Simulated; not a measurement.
# Pb on Ta(110), ontop start, 2x2 cell: photoemission fingerprints, part 2 of 5

Aim: how the adsorbate changes the work function, the valence spectrum and the core levels in Pb on Ta(110), ontop start, 2x2 cell.

DFT, PBE, plane-wave PAW, default files, scalar-relativistic.

So far: Set-up; The clean face.

### 2. The clean face (continued)

The planar mean, electrostatic potential oscillates, so the rows of the table below give means over windows of 1 Å about each position, cut where the curve ends. Its maxima inside the range that stand out by 2 % of the span (Å: eV): 8.7: -1.26, 11.0: -1.24, 13.4: -2.26. Its minima: 7.5: -19.7, 9.8: -19.5, 12.2: -19.5, 14.4: -19.6.

From the Fermi level. Table of planar mean, electrostatic potential by z; means over each step:

```
z (Å)  planar mean, electrostatic potential (eV)
    0                                       4.84
    1                                       4.86
    2                                       4.86
    3                                       4.86
    4                                       4.83
    5                                       4.58
    6                                       2.14
    7                                      -11.7
    8                                      -11.5
    9                                      -5.89
   10                                      -15.8
   11                                      -3.65
   12                                      -15.6
   13                                      -6.60
   14                                      -12.8
   15                                      -10.4
   16                                       2.50
   17                                       4.56
   18                                       4.77
   19                                       4.79
   20                                       4.79
   21                                       4.80
```

The spectra weight each projected shell by its atomic cross section (Dirac–Hartree–Slater) and angular factor, for linear light with the analyser at 0° from the polarisation. Broadening, on top of any smearing of the DOS itself: a Gaussian of 0.1 eV and a Lorentzian of 0.05 eV plus 0 times the binding energy (full widths), Fermi edge at 20 K. Each atom is damped by exp[−depth/(λ cos θ)], θ = 30° from the normal, λ from the universal curve. The files freeze Ta 4f, so the spectra stop above those lines. Curves are cut 10 eV under the photon energy, above any shell that the free atom's threshold puts out of reach, or at the lower edge of the window: 9.2 eV at 21.2 eV, 9.2 eV at 40.8 eV, 9.2 eV at 1486.7 eV and 9.2 eV at 5414.7 eV. Dipole terms alone, which is rough above 3 keV; no background, satellites or final-state effects.

How the area divides among the shells (%):

```csv
shell,21.2 eV,40.8 eV,1486.7 eV,5414.7 eV
Ta 6s,0.0,0.2,4.8,11.6
Ta 5d,99.6,99.7,94.9,87.8
```

Cross sections used, in Mb an electron:

| shell | 21.2 eV | 40.8 eV | 1486.7 eV | 5414.7 eV |
| --- | --- | --- | --- | --- |
| Ta 6s | 0.025 | 0.013 | 2.3e-4 | 2.4e-5 |
| Ta 5d | 5.2 | 1.4 | 0.0012 | 5.2e-5 |

At the Fermi level the DOS is 5.11 states/eV a cell, and on the broadened curves Ta 5d holds 84 % of the total there.

### 3. Relaxation

System of this step: Ta16Pb. The cell holds 17 atoms: 1 Pb and 16 Ta. Its edges and angles: a = 6.620 Å, b = 5.733 Å, c = 24.672 Å, α = 90.0°, β = 90.0°, γ = 54.7°. It derives from Ta. How the cell was made: adsorbate; added: Pb; site: ontop; coverage 0.25 monolayer; cell: 2x2; on one face. Regions: ad, 1 atom (1 Pb); L1, 4 atoms (4 Ta); L2, 4 atoms (4 Ta); L3, 4 atoms (4 Ta); rest, 4 atoms (4 Ta). Vacuum lies along c.

The cut or typed positions aren't at rest, and spectra shift with geometry, so the relaxation comes first. 8 atoms are held to stand for the bulk. A dipole correction cancels the field between unlike faces.

input.yaml

```yaml
crystal:
  lattice:
    - [6.62, 0.0, 0.0]
    - [3.31, 4.6810468915, 0.0]
    - [0.0, 0.0, 24.6715703372]
  atoms:
    - { symbol: Pb, position: [0.001355195, 0.0, 0.696006379] }
    - { symbol: Ta, position: [0.0, 0.0, 0.5885953] }
    - { symbol: Ta, position: [0.5, 0.0, 0.5885953] }
    - { symbol: Ta, position: [0.0, 0.5, 0.5885953] }
    - { symbol: Ta, position: [0.5, 0.5, 0.5885953] }
    - { symbol: Ta, position: [0.75, 0.5, 0.493728073] }
    - { symbol: Ta, position: [0.25, 0.5, 0.493728073] }
    - { symbol: Ta, position: [0.75, 0.0, 0.493728073] }
    - { symbol: Ta, position: [0.25, 0.0, 0.493728073] }
    - { symbol: Ta, position: [0.0, 0.0, 0.398860847] }
    - { symbol: Ta, position: [0.5, 0.0, 0.398860847] }
    - { symbol: Ta, position: [0.0, 0.5, 0.398860847] }
    - { symbol: Ta, position: [0.5, 0.5, 0.398860847] }
    - { symbol: Ta, position: [0.75, 0.5, 0.303993621] }
    - { symbol: Ta, position: [0.25, 0.5, 0.303993621] }
    - { symbol: Ta, position: [0.75, 0.0, 0.303993621] }
    - { symbol: Ta, position: [0.25, 0.0, 0.303993621] }
kpoints:
  mp_grid: { grid: [6, 6, 1] }
scf:
  occupations: { method: fermi_dirac, width: 0.05 }
  n_extra_bands: 14
hamiltonian:
  xc: pbe
  pseudopotentials: { kind: paw }
output:
  forces: true
  write_potential: true
  volumetric_format: []
efield:
  axis: 3
  dipole_correction: true
relax:
  f_tol: 0.03
  max_steps: 45
  constraints: [{ sites: [9, 10, 11, 12, 13, 14, 15, 16] }]
```

On the command line:

```sh
> dft run input.yaml --threads 8 --pin off --max-ram 20480MiB --backend cpu --events-out ev --progress --plain --runs-dir out
```

Numbers of over 12 decimals in the logs are rounded to 6 here.

Log:

```text
[...]
Crystal: 17 atoms, lattice volume = 764.536 Å³
Basis set: ecut = 420 eV, 14975 PW (Γ), exchange–correlation on 90×80×360 points (8 copies of the dense FFT grid, shifted against one another)
Bands: 125, of which v1, the nominal top of the filled ones, is band 111 counted from 1 (110 counted from 0)
Symmetry: 2 space group operations
[...]
k-points: 13 of 36 (time reversal used)
[...]
SCF iter   1: F=—  HF=-170813.794030 eV  |F-HF|=—  |Δ(HF+E_count)|=         —  Δρ=6.17e-3  dr2=6.48e0  ethr=1.77e-3  p=0.081 e·Å  D=1.91e-2 V/Å  ΔV_dip=-0.47 eV  dr2_dipole=3.80e-1  V_vac-E_F(+/−)=4.52/4.99 eV  ⟨swp⟩=10.5  Hψ=8407  notcnv=0  defer=1
[...]
SCF iter   6: F=-170813.574610 eV  HF=-170813.574608 eV  |F-HF|=2.27e-6  |Δ(HF+E_count)|=   1.38e-5  Δρ=1.59e-5  dr2=2.53e-6  ethr=1.01e-8  p=0.131 e·Å  D=3.09e-2 V/Å  ΔV_dip=-0.76 eV  dr2_dipole=9.95e-8  V_vac-E_F(+/−)=4.04/4.81 eV  ⟨swp⟩=14.5  Hψ=18280  notcnv=0
SCF 1 converged in 6 iterations: F = -170813.574610 eV  dr2 = 2.53e-6
[...]
relax step   1: F+E_penalty+E_count = -170813.57461001 eV  Δ(F+E_penalty+E_count) = +0.000e0 eV  max|allowed force component| = 2.357e0 eV/Å  Δτ_max = 0.0000 Å  (6 SCF iters, dr2 threshold 2.25e-5 eV, accepted)
[...]
SCF iter   5: F=-170813.744802 eV  HF=-170813.744826 eV  |F-HF|=2.40e-5  |Δ(HF+E_count)|=   2.48e-5  Δρ=5.29e-5  dr2=3.18e-5  ethr=4.50e-8  p=0.156 e·Å  D=3.70e-2 V/Å  ΔV_dip=-0.91 eV  dr2_dipole=7.36e-6  V_vac-E_F(+/−)=3.89/4.80 eV  ⟨swp⟩=14.0  Hψ=18243  notcnv=0
SCF 2 converged in 5 iterations: F = -170813.744802 eV  dr2 = 3.18e-5
[...]
relax step   2: F+E_penalty+E_count = -170813.74480200 eV  Δ(F+E_penalty+E_count) = -1.702e-1 eV  max|allowed force component| = 5.463e-1 eV/Å  Δτ_max = 0.1946 Å  (5 SCF iters, dr2 threshold 1.00e-4 eV, accepted)
SCF iter   1: F=—  HF=-170813.784273 eV  |F-HF|=—  |Δ(HF+E_count)|=         —  Δρ=2.63e-3  dr2=5.00e-1  ethr=1.04e-3  p=0.156 e·Å  D=3.70e-2 V/Å  ΔV_dip=-0.91 eV  dr2_dipole=6.60e-2  V_vac-E_F(+/−)=3.90/4.81 eV  ⟨swp⟩=4.5  Hψ=3141  notcnv=0  defer=5
[...]
SCF iter   5: F=-170813.764500 eV  HF=-170813.764505 eV  |F-HF|=4.62e-6  |Δ(HF+E_count)|=   5.82e-6  Δρ=2.72e-5  dr2=1.23e-5  ethr=8.40e-9  p=0.150 e·Å  D=3.54e-2 V/Å  ΔV_dip=-0.87 eV  dr2_dipole=2.51e-7  V_vac-E_F(+/−)=3.93/4.81 eV  ⟨swp⟩=12.5  Hψ=17507  notcnv=0
SCF 3 converged in 5 iterations: F = -170813.764500 eV  dr2 = 1.23e-5
relax step   3: F+E_penalty+E_count = -170813.76450005 eV  Δ(F+E_penalty+E_count) = -1.970e-2 eV  max|allowed force component| = 1.188e-1 eV/Å  Δτ_max = 0.0596 Å  (5 SCF iters, dr2 threshold 1.87e-5 eV, accepted)
[... from here on, the SCF cycles and remarks between the steps are left out ...]
relax step   4: F+E_penalty+E_count = -170813.77033343 eV  Δ(F+E_penalty+E_count) = -5.833e-3 eV  max|allowed force component| = 5.652e-2 eV/Å  Δτ_max = 0.2000 Å  (7 SCF iters, accepted)
relax step   5: F+E_penalty+E_count = -170813.78493357 eV  Δ(F+E_penalty+E_count) = -1.460e-2 eV  max|allowed force component| = 8.650e-2 eV/Å  Δτ_max = 0.2000 Å  (7 SCF iters, accepted)
relax step   6: F+E_penalty+E_count = -170813.79696941 eV  Δ(F+E_penalty+E_count) = -1.204e-2 eV  max|allowed force component| = 1.173e-1 eV/Å  Δτ_max = 0.1165 Å  (6 SCF iters, dr2 threshold 1.69e-6 eV, accepted)
relax step   7: F+E_penalty+E_count = -170813.81509760 eV  Δ(F+E_penalty+E_count) = -1.813e-2 eV  max|allowed force component| = 1.530e-1 eV/Å  Δτ_max = 0.1310 Å  (5 SCF iters, dr2 threshold 1.38e-5 eV, accepted)
relax step   8: F+E_penalty+E_count = -170813.85728554 eV  Δ(F+E_penalty+E_count) = -4.219e-2 eV  max|allowed force component| = 2.000e-1 eV/Å  Δτ_max = 0.1995 Å  (5 SCF iters, dr2 threshold 2.34e-5 eV, accepted)
relax step   9: F+E_penalty+E_count = -170813.88881309 eV  Δ(F+E_penalty+E_count) = -3.153e-2 eV  max|allowed force component| = 2.320e-1 eV/Å  Δτ_max = 0.1348 Å  (5 SCF iters, dr2 threshold 4.00e-5 eV, accepted)
relax step  10: F+E_penalty+E_count = -170813.92151167 eV  Δ(F+E_penalty+E_count) = -3.270e-2 eV  max|allowed force component| = 2.422e-1 eV/Å  Δτ_max = 0.1231 Å  (5 SCF iters, dr2 threshold 5.38e-5 eV, accepted)
relax step  11: F+E_penalty+E_count = -170813.95298158 eV  Δ(F+E_penalty+E_count) = -3.147e-2 eV  max|allowed force component| = 2.366e-1 eV/Å  Δτ_max = 0.1162 Å  (5 SCF iters, dr2 threshold 5.87e-5 eV, accepted)
relax step  12: F+E_penalty+E_count = -170814.00166302 eV  Δ(F+E_penalty+E_count) = -4.868e-2 eV  max|allowed force component| = 1.570e-1 eV/Å  Δτ_max = 0.1955 Å  (5 SCF iters, dr2 threshold 5.34e-5 eV, accepted)
relax step  13: F+E_penalty+E_count = -170814.02240691 eV  Δ(F+E_penalty+E_count) = -2.074e-2 eV  max|allowed force component| = 3.118e-2 eV/Å  Δτ_max = 0.2000 Å  (6 SCF iters, dr2 threshold 1.09e-5 eV, accepted)
SCF iter   1: F=—  HF=-170814.024191 eV  |F-HF|=—  |Δ(HF+E_count)|=         —  Δρ=4.83e-4  dr2=4.33e-3  ethr=1.30e-5  p=0.077 e·Å  D=1.82e-2 V/Å  ΔV_dip=-0.45 eV  dr2_dipole=5.59e-4  V_vac-E_F(+/−)=4.38/4.83 eV  ⟨swp⟩=3.8  Hψ=3496  notcnv=0  defer=8
[...]
SCF iter   7: F=-170814.023297 eV  HF=-170814.023297 eV  |F-HF|=1.81e-8  |Δ(HF+E_count)|=   3.40e-8  Δρ=1.13e-6  dr2=2.76e-8  ethr=4.50e-11  p=0.076 e·Å  D=1.79e-2 V/Å  ΔV_dip=-0.44 eV  dr2_dipole=1.06e-11  V_vac-E_F(+/−)=4.38/4.82 eV  ⟨swp⟩=12.0  Hψ=13749  notcnv=0
SCF 14 converged in 7 iterations: F = -170814.023297 eV  dr2 = 2.76e-8
relax step  14: F+E_penalty+E_count = -170814.02329723 eV  Δ(F+E_penalty+E_count) = -8.903e-4 eV  max|allowed force component| = 9.684e-3 eV/Å  Δτ_max = 0.0427 Å  (7 SCF iters, accepted)
NSCF: frozen V_eff on 13 k-points
[...]
SCF converged after 7 iterations
Free energy (F): -170814.023297 eV
[...]
Internal energy: -170813.834822 eV  (E = F + TS)
E sigma→0 (E₀):  -170813.929060 eV
Entropy (-TS):   -0.188475 eV (-11.087 meV/atom)
Fermi energy:    4.925397 eV
Dipole field:    D = 0.017942 V/Å  (p = 0.075807 e·Å, saw-weighted, corrected)
Work function:   Φ+ = 4.3822 eV   Φ− = 4.8247 eV
[...]
--- Forces (eV/Å), atoms counted from 1 ---
  atom   1  Pb     0.00123366     0.00000000     0.00259941
  atom   2  Ta    -0.00253637     0.00000000     0.00748557
  atom   3  Ta     0.00534509     0.00000000     0.00589835
  atom   4  Ta     0.00163377     0.00714945    -0.00030012
  atom   5  Ta     0.00163377    -0.00714945    -0.00030012
  atom   6  Ta    -0.00020464    -0.00223543    -0.00359528
  atom   7  Ta    -0.00020464     0.00223543    -0.00359528
  atom   8  Ta     0.00288634     0.00000000     0.00004475
  atom   9  Ta    -0.00271883     0.00000000    -0.00968375
  atom  10  Ta    -0.00466078     0.00000000    -0.44480203
  atom  11  Ta     0.00058588     0.00000000    -0.44515703
  atom  12  Ta    -0.00198294    -0.01047085    -0.44740311
  atom  13  Ta    -0.00198294     0.01047085    -0.44740311
  atom  14  Ta     0.00028641    -0.00012845     0.46840566
  atom  15  Ta     0.00028641     0.00012845     0.46840566
  atom  16  Ta     0.00043756     0.00000000     0.43856684
  atom  17  Ta    -0.00000566     0.00000000     0.41082412
  max |Σ_I F_I| component: 3.21e-5 eV/Å
--- Band table (eV; the first three rows and the last of 13) ---
  k-point 0: bands = [... 107 lower, 4.9908, 5.2698, 5.3399, 5.4555, 5.4970, 5.6233, 5.6662, 5.9950, ... 10 higher]
  k-point 1: bands = [... 107 lower, 5.0092, 5.0526, 5.1636, 5.2575, 5.3825, 5.4867, 5.6218, 5.6556, ... 10 higher]
  k-point 2: bands = [... 107 lower, 4.7584, 4.8704, 4.9641, 5.1349, 5.1582, 5.2051, 5.2584, 5.3298, ... 10 higher]
  k-point 12: bands = [... 107 lower, 4.3557, 4.4215, 4.4987, 4.5477, 4.5838, 4.6963, 4.8246, 4.9454, ... 10 higher]
--- Relaxed structure (14 steps of the walk, 14 accepted, 0 SCFs on fresh bases) ---
  F+E_penalty+E_count = -170814.02329723 eV   max|allowed force component| = 9.684e-3 eV/Å
  atoms:
    - { symbol: Pb, position: [0.249458, 0.0, 0.685553] }
    - { symbol: Ta, position: [-0.011861, 0.0, 0.585257] }
    - { symbol: Ta, position: [0.511368, 0.0, 0.585288] }
    - { symbol: Ta, position: [0.00941806, 0.480682, 0.586627] }
    - { symbol: Ta, position: [0.490100, 0.519318, 0.586627] }
    - { symbol: Ta, position: [0.749877, 0.500021, 0.493629] }
    - { symbol: Ta, position: [0.249898, 0.499979, 0.493629] }
    - { symbol: Ta, position: [0.749835, 0.0, 0.492674] }
    - { symbol: Ta, position: [0.249926, 0.0, 0.494768] }
    - { symbol: Ta, position: [0.0, 0.0, 0.398860847] }
    - { symbol: Ta, position: [0.5, 0.0, 0.398860847] }
    - { symbol: Ta, position: [0.0, 0.5, 0.398860847] }
    - { symbol: Ta, position: [0.500000, 0.5, 0.398860847] }
    - { symbol: Ta, position: [0.75, 0.5, 0.303993621] }
    - { symbol: Ta, position: [0.25, 0.5, 0.303993621] }
    - { symbol: Ta, position: [0.750000, 0.0, 0.303993621] }
    - { symbol: Ta, position: [0.25, 0.0, 0.303993621] }
```

Wall time 4.3 min (8 threads of Arm Neoverse V1, shared host); peak memory 3.8 GiB; 33 min of CPU time.

Step by step:

```
step  energy less that of the first step (eV)  largest force component (eV/Å)
   1                                   0.0000                          2.3565
   2                                  -0.1702                          0.5463
   3                                  -0.1899                          0.1188
   4                                  -0.1957                          0.0565
   5                                  -0.2103                          0.0865
   6                                  -0.2224                          0.1173
   7                                  -0.2405                          0.1530
   8                                  -0.2827                          0.2000
   9                                  -0.3142                          0.2320
  10                                  -0.3469                          0.2422
  11                                  -0.3784                          0.2366
  12                                  -0.4271                          0.1570
  13                                  -0.4478                          0.0312
  14                                  -0.4487                          0.0097
```

The run keeps the 2 symmetry operations that it works with, so distortions that break them were not tested.

The atoms that moved most (Å):

| atom | dx | dy | dz | length |
| --- | --- | --- | --- | --- |
| Pb1 | 1.642 | 0.000 | -0.258 | 1.663 |
| Ta2 | -0.079 | 0.000 | -0.082 | 0.114 |
| Ta3 | 0.075 | 0.000 | -0.082 | 0.111 |
| Ta4 | -0.002 | -0.090 | -0.049 | 0.103 |
| Ta5 | -0.002 | 0.090 | -0.049 | 0.103 |
| Ta8 | -0.001 | 0.000 | -0.026 | 0.026 |
| Ta9 | 0.000 | 0.000 | 0.026 | 0.026 |

Numbers from this step:

```yaml
free_energy: -170814.0233 eV
energy_at_zero_smearing: -170813.9291 eV
smearing_term_ts: 0.1885 eV
fermi_energy: 4.925 eV
symmetry_operations: 2
work_function_upper_face: 4.382 eV
work_function_lower_face: 4.825 eV
```

The relaxation ends 26 meV an atom lower, with a largest force component of 0.0097 eV/Å on the free atoms. For the work function, upper face, step 2 gave 4.79 eV; this run, with 17 atoms, gives 4.38 eV (-9 %).

[end of part 2 of 5]

[Logs are printed without paths, hosts, clocks, repeated set-up lines and the standing remarks that a program may print on its own settings, such as how far it seeks lower states.]

[Hosts, paths, dates, database ids (printed as entryN), source tags and the programs' standing remarks are cut or masked in the printed files.]

[Maps of the electrostatic potential energy from the program leave out the sawtooth potential of an applied field or a dipole correction, so their vacuum need not be flat; work functions include it.]
